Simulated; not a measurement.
## Resistivity from frozen vibrations: W(100) with 4 thermally displaced layers, 2x2

How much do lattice vibrations at 80 K scatter the electrons of W? Layers with random displacements are laid between perfect leads, and the resistance is followed against their length.

Calculated with an electronic-structure code; plane-wave DFT, PBE, PAW files; ballistic transport by layer matching (Landauer), zero bias; PAW set soft_1.

### 1. The starting structure

The cell holds 56 atoms: 56 W. Cell: a = 6.330 Å, b = 6.330 Å, c = 22.154 Å, α = 90.0°, β = 90.0°, γ = 90.0°. It derives from W. Regions: lead, 40 atoms (40 W); scattering region, 16 atoms (16 W). The structure is stacked along c, and the current runs across the ab planes.

### 2. With 4 displaced layers

Each atom of 4 layers is moved at random, by amounts drawn from a normal law 0.0249 Å wide in each direction from the Debye model (400 K) at 80 K. The layers about the cell's end stay perfect and serve as the lead. Disorder leaves little or no symmetry, which makes such runs dear. Energies from -0.05 to 0.05 eV in steps of 0.05 eV are too few for the program's thermal sum, so it prints no conductance; for a metal the transmission near the Fermi level serves, at a fraction of the cost.

File input.yaml:

```yaml
crystal:
  lattice:
    - [6.3296, 0.0, 0.0]
    - [0.0, 6.3296, 0.0]
    - [0.0, 0.0, 22.1536]
  atoms:
    - { symbol: W, position: [0.0, 0.0, 0.0357142857] }
    - { symbol: W, position: [0.0, 0.5, 0.0357142857] }
    - { symbol: W, position: [0.5, 0.0, 0.0357142857] }
    - { symbol: W, position: [0.5, 0.5, 0.0357142857] }
    - { symbol: W, position: [0.25, 0.25, 0.1071428571] }
    - { symbol: W, position: [0.25, 0.75, 0.1071428571] }
    - { symbol: W, position: [0.75, 0.25, 0.1071428571] }
    - { symbol: W, position: [0.75, 0.75, 0.1071428571] }
    - { symbol: W, position: [0.0, 0.0, 0.1785714286] }
    - { symbol: W, position: [0.0, 0.5, 0.1785714286] }
    - { symbol: W, position: [0.5, 0.0, 0.1785714286] }
    - { symbol: W, position: [0.5, 0.5, 0.1785714286] }
    - { symbol: W, position: [0.25, 0.25, 0.25] }
    - { symbol: W, position: [0.25, 0.75, 0.25] }
    - { symbol: W, position: [0.75, 0.25, 0.25] }
    - { symbol: W, position: [0.75, 0.75, 0.25] }
    - { symbol: W, position: [0.0, 0.0, 0.3214285714] }
    - { symbol: W, position: [0.0, 0.5, 0.3214285714] }
    - { symbol: W, position: [0.5, 0.0, 0.3214285714] }
    - { symbol: W, position: [0.5, 0.5, 0.3214285714] }
    - { symbol: W, position: [0.2501346991, 0.2553565922, 0.3942356196] }
    - { symbol: W, position: [0.2479896953, 0.7488261783, 0.392263549] }
    - { symbol: W, position: [0.7522443811, 0.2497791396, 0.3936977951] }
    - { symbol: W, position: [0.742722645, 0.7561712654, 0.3927486043] }
    - { symbol: W, position: [0.0026802842, 0.9994620103, 0.4638590224] }
    - { symbol: W, position: [0.0018243771, 0.5032480902, 0.4640577581] }
    - { symbol: W, position: [0.4993981138, 0.0027012425, 0.4633061081] }
    - { symbol: W, position: [0.4940342346, 0.5015559923, 0.4635309633] }
    - { symbol: W, position: [0.2424350065, 0.2467931154, 0.5351879844] }
    - { symbol: W, position: [0.2452994958, 0.7441205848, 0.5357555232] }
    - { symbol: W, position: [0.7535346255, 0.249081599, 0.5348773361] }
    - { symbol: W, position: [0.7515166454, 0.7528254802, 0.5353766108] }
    - { symbol: W, position: [0.0021456654, 0.0041083057, 0.6069099187] }
    - { symbol: W, position: [0.9967952353, 0.5013695355, 0.6074214806] }
    - { symbol: W, position: [0.5043286652, 0.9949395199, 0.6063981831] }
    - { symbol: W, position: [0.4966981234, 0.4931690185, 0.6072851647] }
    - { symbol: W, position: [0.25, 0.25, 0.6785714286] }
    - { symbol: W, position: [0.25, 0.75, 0.6785714286] }
    - { symbol: W, position: [0.75, 0.25, 0.6785714286] }
    - { symbol: W, position: [0.75, 0.75, 0.6785714286] }
    - { symbol: W, position: [0.0, 0.0, 0.75] }
    - { symbol: W, position: [0.0, 0.5, 0.75] }
    - { symbol: W, position: [0.5, 0.0, 0.75] }
    - { symbol: W, position: [0.5, 0.5, 0.75] }
    - { symbol: W, position: [0.25, 0.25, 0.8214285714] }
    - { symbol: W, position: [0.25, 0.75, 0.8214285714] }
    - { symbol: W, position: [0.75, 0.25, 0.8214285714] }
    - { symbol: W, position: [0.75, 0.75, 0.8214285714] }
    - { symbol: W, position: [0.0, 0.0, 0.8928571429] }
    - { symbol: W, position: [0.0, 0.5, 0.8928571429] }
    - { symbol: W, position: [0.5, 0.0, 0.8928571429] }
    - { symbol: W, position: [0.5, 0.5, 0.8928571429] }
    - { symbol: W, position: [0.25, 0.25, 0.9642857143] }
    - { symbol: W, position: [0.25, 0.75, 0.9642857143] }
    - { symbol: W, position: [0.75, 0.25, 0.9642857143] }
    - { symbol: W, position: [0.75, 0.75, 0.9642857143] }
kpoints:
  mp_grid: { grid: [4, 4, 1] }
hamiltonian:
  xc: pbe
  pseudopotentials: { kind: paw, paw: { folder: soft_1 } }
scf:
  occupations: { method: fermi_dirac, width: 0.1 }
output:
  transmission: { leads: [[0, 4]], kmesh: [8, 8], e_range: [-0.05, 0.05], de: 0.05 }
  write_potential: true
  write_density: true
  volumetric_format: npy
```

Started as:

```
dft run input.yaml --threads 4 --pin off --max-ram 15360MiB --backend cpu --events-out ev --progress --plain --runs-dir out
```

Numbers of over 12 decimals in the logs are rounded to 6 here.

Log:

```text
Engine: dft, aarch64-unknown-linux-gnu
Pseudopotentials: kind: paw
Pseudopotential: W, paw, valence charge 14, recommended cutoff 420 eV (normal), soft_1/W.paw
Functional definition: PBE
  parameter kappa = 0.804
  parameter beta = 0.066725
  exchange = pbe_x(kappa = kappa, mu = beta*pi^2/3)
  correlation = pbe_c(beta = beta)
Crystal: 56 atoms, lattice volume = 887.558 Å³
Basis set: ecut = 420 eV, 17351 PW (Γ)
Bands: 471, of which v1, the nominal top of the filled ones, is band 392 counted from 1 (391 counted from 0)
Symmetry: 1 space group operations
Space group: P1 (ITA 1), of the structure as read, at distance tolerance 9.6e-5 Å
k-points: 10 of 16 (time reversal used)
Non-local potential: W, projectors of the file, l = 0: 3, l = 1: 2, l = 2: 2, l = 3: 1
PAW form: soft (Blöchl's): semilocal exchange-correlation on the pseudo side does not see the compensation charge
PAW one-centre angular grid: W, 590 points (default); XC on 64 Gauss nodes
Initial density: superposition of atomic densities (chi_scale 0.1, normalization cell)
Initial wavefunctions: pseudopotential atomic-orbital guess
Functional: x = pbe(κ = 0.804, μ = 0.219515), c = pbe(β = 0.066725)
SCF iter   1: F=—  HF=-581622.190783 eV  |F-HF|=—  |Δ(HF+E_count)|=         —  Δρ=6.31e-2  dr2=3.04e1  ethr=3.10e-3  ⟨swp⟩=5.2  Hψ=16888  notcnv=0
preconditioner: auto → Kerker (q_TF=auto, 2.672 Å⁻¹)  [metal: Δε(μ)=0.034 eV  Ē_g=5.405 eV  σ=0.100 eV  W_gap=0.08  n_scr=294 (ndim 8)  ℏωp=22.8 eV  f_vac=0.000  D(μ)=25.73/eV (n_scr^D=188)]
SCF iter   2: F=—  HF=-581615.018505 eV  |F-HF|=—  |Δ(HF+E_count)|=    7.17e0  Δρ=3.77e-2  dr2=1.05e1  ethr=3.10e-3  ⟨swp⟩=2.0  Hψ=6036  notcnv=0  defer=9
SCF iter   3: F=—  HF=-581611.416770 eV  |F-HF|=—  |Δ(HF+E_count)|=    3.60e0  Δρ=2.96e-3  dr2=3.13e-2  ethr=1.34e-3  ⟨swp⟩=2.0  Hψ=8557  notcnv=0  defer=9
SCF iter   4: F=—  HF=-581611.433802 eV  |F-HF|=—  |Δ(HF+E_count)|=   1.70e-2  Δρ=3.07e-4  dr2=3.76e-4  ethr=3.99e-6  ⟨swp⟩=2.6  Hψ=8935  notcnv=0
SCF iter   5: F=—  HF=-581611.433982 eV  |F-HF|=—  |Δ(HF+E_count)|=   1.80e-4  Δρ=4.64e-5  dr2=2.10e-5  ethr=4.80e-8  ⟨swp⟩=3.0  Hψ=10342  notcnv=0
SCF iter   6: F=—  HF=-581611.433270 eV  |F-HF|=—  |Δ(HF+E_count)|=   7.11e-4  Δρ=6.14e-6  dr2=1.73e-6  ethr=2.68e-9  ⟨swp⟩=2.3  Hψ=6224  notcnv=0
SCF iter   7: F=-581611.433270 eV  HF=-581611.433270 eV  |F-HF|=7.65e-8  |Δ(HF+E_count)|=   7.60e-8  Δρ=1.19e-6  dr2=8.31e-8  ethr=1.28e-11  ⟨swp⟩=6.5  Hψ=12559  notcnv=0
SCF 1 converged in 7 iterations: F = -581611.433270 eV  dr2 = 8.31e-8
  greatest PAW one-centre occupation: 0.999 electrons in one spin orbital (limit 2), on the W atom at site 24 (counted from 0), in its partial waves of l = 0
transmission: 99 of 952 steps passed
transmission: 192 of 952 steps passed
[...]
transmission: 952 of 952 steps passed
SCF converged after 7 iterations
Free energy (F): -581611.433270 eV
Harris-Foulkes:  -581611.433270 eV  (|F-HF|=7.65e-8)
Internal energy: -581610.452988 eV  (E = F + TS)
E sigma→0 (E₀):  -581610.943129 eV
Entropy (-TS):   -0.980282 eV (-17.505 meV/atom)
Fermi energy:    22.485330 eV
--- Per-component energies (eV) ---
  E_band       = -4714.456535
  E_kinetic    = 23621.413463
  E_local      = -30321.413755  (includes V_loc(G=0)·N_el)
  E_nonlocal   = -1426.931169
  E_hartree    = 12737.855533
  E_xc         = -14996.397289
  E_vxc        = -12961.788580  (∫ρ·V_xc dr)
  E_paw        = -480360.731519  (= ΣΔE_a)
  E_vpaw       = -9101.459905  (= ΣTr[D̂ρ^β])
  E_aug_tail   = 0.008254  (compensation charges beyond the density's cutoff)
  E_ewald      = -90864.256506
  E_smearing   = -0.980282  (= −TS)
  E_closure    = 0.000000  (closes the sum)
  Σ components = -581611.433270   (vs F -581611.433270, Δ=0.00e0)
--- Band table (eV; the first three rows and the last of 10) ---
  k-point 0: bands = [... 388 lower, 22.4049, 22.4058, 22.4070, 22.4103, 22.5612, 22.5889, 22.5906, 22.5938, ... 75 higher]
  k-point 1: bands = [... 388 lower, 22.1727, 22.1783, 22.3852, 22.3914, 22.4627, 22.4660, 22.5750, 22.5808, ... 75 higher]
  k-point 2: bands = [... 388 lower, 22.4441, 22.4557, 22.4599, 22.4668, 22.7365, 22.7396, 22.8722, 22.8811, ... 75 higher]
  k-point 9: bands = [... 388 lower, 21.7046, 21.7191, 21.7489, 21.7640, 22.5257, 22.5361, 22.5534, 22.5635, ... 75 higher]
--- Transmission ---
  basis      : 349 plane waves across, 28 finite elements along
  points     : 34, standing for a mesh of 8 x 8
  energies   : 3 from -0.050000 to 0.050000 eV about the Fermi level, 0.050000 eV apart; the leads are filled to 0.000000 eV, and channels, transmission and decay are at 0.000000 eV
  crystal 0  : W4, at the sites [0, 4], period 1.5824 Å, over 15.82 Å; its Hamiltonian steps by up to 0.9 meV
    offset         : up to 0.0000 Å between an atom of the period and one for which it stands
    channels       : 5.656250e0 a spin
    conductance    : none, the energies end too early or step too widely for 300 K: set another output.transmission.e_range or a lower de, or, where they end at an eighth of basis.ecutwfc, a higher one
    slowest decay  : 0.0291 /Å at (0.5000, 0.5000)
  junction   : crystal 0 to crystal 0, 0.70 to 21.27 Å
    transmission   : 5.511192e0 a spin
    conductance    : none, the energies end too early or step too widely for 300 K: set another output.transmission.e_range or a lower de, or, where they end at an eighth of basis.ecutwfc, a higher one
```

Elapsed: 14 min, on 4 threads of Arm Neoverse V2, shared host; peak memory 7.8 GiB; 48 min of CPU time.

Reading the cycles: dr2 is the Hartree energy of the density residual (eV), the measure of convergence; HF is the Harris–Foulkes estimate of the energy, which meets the free energy F at convergence.

Numbers from this step:

- free energy: -581611.4333 eV
- energy at zero smearing: -581610.9431 eV
- Fermi energy: 22.49 eV
- cell area: 40.06 Å²
- transmission per spin nearest the Fermi level: 5.511
- open channels per spin nearest the Fermi level: 5.656
- step of the lead's potential: 0.9 meV

Per spin. The transmission, zone mean by energy, zero at the Fermi level:

```
energy (eV)  transmission, zone mean
    -0.0500                     5.14
     0.0000                     5.51
     0.0500                     5.42
```

Per spin. Table of open channels, zone mean, lead by energy, zero at the Fermi level:

```
energy (eV)  open channels, zone mean, lead
    -0.0500                            5.28
     0.0000                            5.66
     0.0500                            5.53
```

Transmission over k1 and k2. At 0.0000 eV from the Fermi level.

Ten even steps from '0' (0.0) to '9' (13.9):
```
10224220
12146412
22499942
54699964
22499942
12146412
10224220
01125211
```
Columns: k1 (b1) from -0.5 to 0.375; rows upwards: k2 (b2) from -0.5 to 0.375.

Open channels over k1 and k2. At 0.0000 eV from the Fermi level.

Ten even steps from '_' (0.0) to '@' (14.0):
```
..__::::++::::__
..::..++##++..::
::::++@@@@@@++::
++++##@@@@@@##++
::::++@@@@@@++::
..::..++##++..::
..__::::++::::__
__....::++::....
```
Columns: k1 (b1) from -0.5 to 0.375; rows upwards: k2 (b2) from -0.5 to 0.375.

Over the solved energies the transmission per spin lies between 5.14 and 5.51, out of 5.49 channels of the lead on average (up to 5.66).

### 3. With 8 displaced layers

Each atom of 8 layers is moved at random, by amounts drawn from a normal law 0.0249 Å wide in each direction from the Debye model (400 K) at 80 K. A fresh draw is used; the growth of the resistance with length is what counts.

System of this step: W(100) with 8 thermally displaced layers, 2x2. The cell holds 72 atoms: 72 W. Its edges and angles: a = 6.330 Å, b = 6.330 Å, c = 28.483 Å, α = 90.0°, β = 90.0°, γ = 90.0°. It derives from W. Regions: lead, 40 atoms (40 W); scattering region, 32 atoms (32 W). The structure is stacked along c, and the current runs across the ab planes.

File input.yaml:

```yaml
crystal:
  lattice:
    - [6.3296, 0.0, 0.0]
    - [0.0, 6.3296, 0.0]
    - [0.0, 0.0, 28.4832]
  atoms:
    - { symbol: W, position: [0.0, 0.0, 0.0277777778] }
    - { symbol: W, position: [0.0, 0.5, 0.0277777778] }
    - { symbol: W, position: [0.5, 0.0, 0.0277777778] }
    - { symbol: W, position: [0.5, 0.5, 0.0277777778] }
    - { symbol: W, position: [0.25, 0.25, 0.0833333333] }
    - { symbol: W, position: [0.25, 0.75, 0.0833333333] }
    - { symbol: W, position: [0.75, 0.25, 0.0833333333] }
    - { symbol: W, position: [0.75, 0.75, 0.0833333333] }
    - { symbol: W, position: [0.0, 0.0, 0.1388888889] }
    - { symbol: W, position: [0.0, 0.5, 0.1388888889] }
    - { symbol: W, position: [0.5, 0.0, 0.1388888889] }
    - { symbol: W, position: [0.5, 0.5, 0.1388888889] }
    - { symbol: W, position: [0.25, 0.25, 0.1944444444] }
    - { symbol: W, position: [0.25, 0.75, 0.1944444444] }
    - { symbol: W, position: [0.75, 0.25, 0.1944444444] }
    - { symbol: W, position: [0.75, 0.75, 0.1944444444] }
    - { symbol: W, position: [0.0, 0.0, 0.25] }
    - { symbol: W, position: [0.0, 0.5, 0.25] }
    - { symbol: W, position: [0.5, 0.0, 0.25] }
    - { symbol: W, position: [0.5, 0.5, 0.25] }
    - { symbol: W, position: [0.252079233, 0.2470896091, 0.3067685824] }
    - { symbol: W, position: [0.2532378904, 0.7524714881, 0.305907219] }
    - { symbol: W, position: [0.7537647666, 0.244752796, 0.3060930035] }
    - { symbol: W, position: [0.7523745803, 0.7430362459, 0.3058593536] }
    - { symbol: W, position: [0.9990134897, 0.0030787321, 0.3607267461] }
    - { symbol: W, position: [0.9999281419, 0.5013506299, 0.3603440118] }
    - { symbol: W, position: [0.5023581128, 0.9995865078, 0.3615422416] }
    - { symbol: W, position: [0.4979442723, 0.5042789845, 0.3616409186] }
    - { symbol: W, position: [0.2492986879, 0.2524895333, 0.4177694849] }
    - { symbol: W, position: [0.2570561604, 0.7438010501, 0.4174397803] }
    - { symbol: W, position: [0.7518320918, 0.2496302447, 0.4157854094] }
    - { symbol: W, position: [0.7549525713, 0.7450295068, 0.4171629836] }
    - { symbol: W, position: [0.0051285814, 0.9936982596, 0.4719573912] }
    - { symbol: W, position: [0.9948424687, 0.5009614272, 0.4735479405] }
    - { symbol: W, position: [0.5079716006, 0.9929952924, 0.4717188988] }
    - { symbol: W, position: [0.5027715469, 0.5062217838, 0.4725909596] }
    - { symbol: W, position: [0.2470606073, 0.2511705205, 0.527763229] }
    - { symbol: W, position: [0.2491973834, 0.7471066231, 0.5281167937] }
    - { symbol: W, position: [0.7512128616, 0.2496336981, 0.5275837071] }
    - { symbol: W, position: [0.7449381971, 0.7480847586, 0.5288339312] }
    - { symbol: W, position: [0.9992493144, 0.9943284535, 0.5845015348] }
    - { symbol: W, position: [0.0020889286, 0.5083046022, 0.5833880579] }
    - { symbol: W, position: [0.4981824207, 0.9942971456, 0.5844922514] }
    - { symbol: W, position: [0.5101223388, 0.4967660073, 0.5827668581] }
    - { symbol: W, position: [0.2523486273, 0.2467289355, 0.638652036] }
    - { symbol: W, position: [0.2486218487, 0.7507562032, 0.6398473178] }
    - { symbol: W, position: [0.7500869331, 0.2536199563, 0.6385213086] }
    - { symbol: W, position: [0.7512913302, 0.7415766699, 0.6376195715] }
    - { symbol: W, position: [0.0031354229, 0.9976751643, 0.6949521151] }
    - { symbol: W, position: [0.002136512, 0.505208988, 0.6951551643] }
    - { symbol: W, position: [0.5040063377, 0.9995600817, 0.6938331498] }
    - { symbol: W, position: [0.4971180959, 0.4980773987, 0.6934553664] }
    - { symbol: W, position: [0.25, 0.25, 0.75] }
    - { symbol: W, position: [0.25, 0.75, 0.75] }
    - { symbol: W, position: [0.75, 0.25, 0.75] }
    - { symbol: W, position: [0.75, 0.75, 0.75] }
    - { symbol: W, position: [0.0, 0.0, 0.8055555556] }
    - { symbol: W, position: [0.0, 0.5, 0.8055555556] }
    - { symbol: W, position: [0.5, 0.0, 0.8055555556] }
    - { symbol: W, position: [0.5, 0.5, 0.8055555556] }
    - { symbol: W, position: [0.25, 0.25, 0.8611111111] }
    - { symbol: W, position: [0.25, 0.75, 0.8611111111] }
    - { symbol: W, position: [0.75, 0.25, 0.8611111111] }
    - { symbol: W, position: [0.75, 0.75, 0.8611111111] }
    - { symbol: W, position: [0.0, 0.0, 0.9166666667] }
    - { symbol: W, position: [0.0, 0.5, 0.9166666667] }
    - { symbol: W, position: [0.5, 0.0, 0.9166666667] }
    - { symbol: W, position: [0.5, 0.5, 0.9166666667] }
    - { symbol: W, position: [0.25, 0.25, 0.9722222222] }
    - { symbol: W, position: [0.25, 0.75, 0.9722222222] }
    - { symbol: W, position: [0.75, 0.25, 0.9722222222] }
    - { symbol: W, position: [0.75, 0.75, 0.9722222222] }
kpoints:
  mp_grid: { grid: [4, 4, 1] }
hamiltonian:
  xc: pbe
  pseudopotentials: { kind: paw, paw: { folder: soft_1 } }
scf:
  occupations: { method: fermi_dirac, width: 0.1 }
output:
  transmission: { leads: [[0, 4]], kmesh: [8, 8], e_range: [-0.05, 0.05], de: 0.05 }
  write_potential: true
  write_density: true
  volumetric_format: npy
```

Log:

```text
[...]
Crystal: 72 atoms, lattice volume = 1141.146 Å³
Basis set: ecut = 420 eV, 22299 PW (Γ)
Bands: 605, of which v1, the nominal top of the filled ones, is band 504 counted from 1 (503 counted from 0)
Symmetry: 1 space group operations
[...]
k-points: 10 of 16 (time reversal used)
[...]
SCF iter   1: F=—  HF=-747799.629510 eV  |F-HF|=—  |Δ(HF+E_count)|=         —  Δρ=6.30e-2  dr2=3.91e1  ethr=3.10e-3  ⟨swp⟩=5.3  Hψ=21878  notcnv=0
[...]
SCF iter   8: F=-747785.919794 eV  HF=-747785.919794 eV  |F-HF|=4.54e-9  |Δ(HF+E_count)|=   6.75e-9  Δρ=4.21e-7  dr2=5.74e-9  ethr=9.92e-12  ⟨swp⟩=6.8  Hψ=10402  notcnv=0
SCF 1 converged in 8 iterations: F = -747785.919794 eV  dr2 = 5.74e-9
[...]
transmission: 123 of 1224 steps passed
transmission: 249 of 1224 steps passed
[...]
transmission: 1224 of 1224 steps passed
SCF converged after 8 iterations
Free energy (F): -747785.919794 eV
[...]
Internal energy: -747784.677282 eV  (E = F + TS)
E sigma→0 (E₀):  -747785.298538 eV
Entropy (-TS):   -1.242512 eV (-17.257 meV/atom)
Fermi energy:    22.430004 eV
[...]
--- Band table (eV; the first three rows and the last of 10) ---
  k-point 0: bands = [... 500 lower, 22.3386, 22.3580, 22.3640, 22.3848, 22.3916, 22.4070, 22.4074, 22.4291, ... 97 higher]
  k-point 1: bands = [... 500 lower, 22.3140, 22.3295, 22.3400, 22.3426, 22.3865, 22.3918, 22.4605, 22.4669, ... 97 higher]
  k-point 2: bands = [... 500 lower, 22.4523, 22.4740, 22.5206, 22.5232, 22.5599, 22.5870, 22.6077, 22.6455, ... 97 higher]
  k-point 9: bands = [... 500 lower, 21.7236, 21.7294, 21.7501, 21.7526, 22.5073, 22.5278, 22.5596, 22.5748, ... 97 higher]
--- Transmission ---
  basis      : 349 plane waves across, 36 finite elements along
  points     : 34, standing for a mesh of 8 x 8
[...]
channels       : 5.031250e0 a spin
[...]
slowest decay  : 0.0388 /Å at (0.5000, 0.5000)
  junction   : crystal 0 to crystal 0, 0.70 to 27.60 Å
    transmission   : 4.670642e0 a spin
[...]
```

The job ended after 18 min (4 threads; peak memory 8.1 GiB; 61 min of CPU time).

This step gave:

```
free energy                                    : -747785.9198 eV
energy at zero smearing                        : -747785.2985 eV
Fermi energy                                   : 22.43 eV
transmission per spin nearest the Fermi level  : 4.671
open channels per spin nearest the Fermi level : 5.031
step of the lead's potential                   : 2.1 meV
```

Per spin. The transmission, zone mean by energy, zero at the Fermi level:

```
energy (eV)  transmission, zone mean
    -0.0500                     4.49
     0.0000                     4.67
     0.0500                     5.22
```

Over the solved energies the transmission per spin lies between 4.49 and 5.22, out of 5.11 channels of the lead on average (up to 5.66).

(Part 1 of 2 ends here.)

[Logs are printed without paths, hosts, clocks, repeated set-up lines and the standing remarks that a program may print on its own settings, such as how far it seeks lower states.]

[Hosts, paths, dates, database ids (printed as entryN), source tags and the programs' standing remarks are cut or masked in the printed files.]
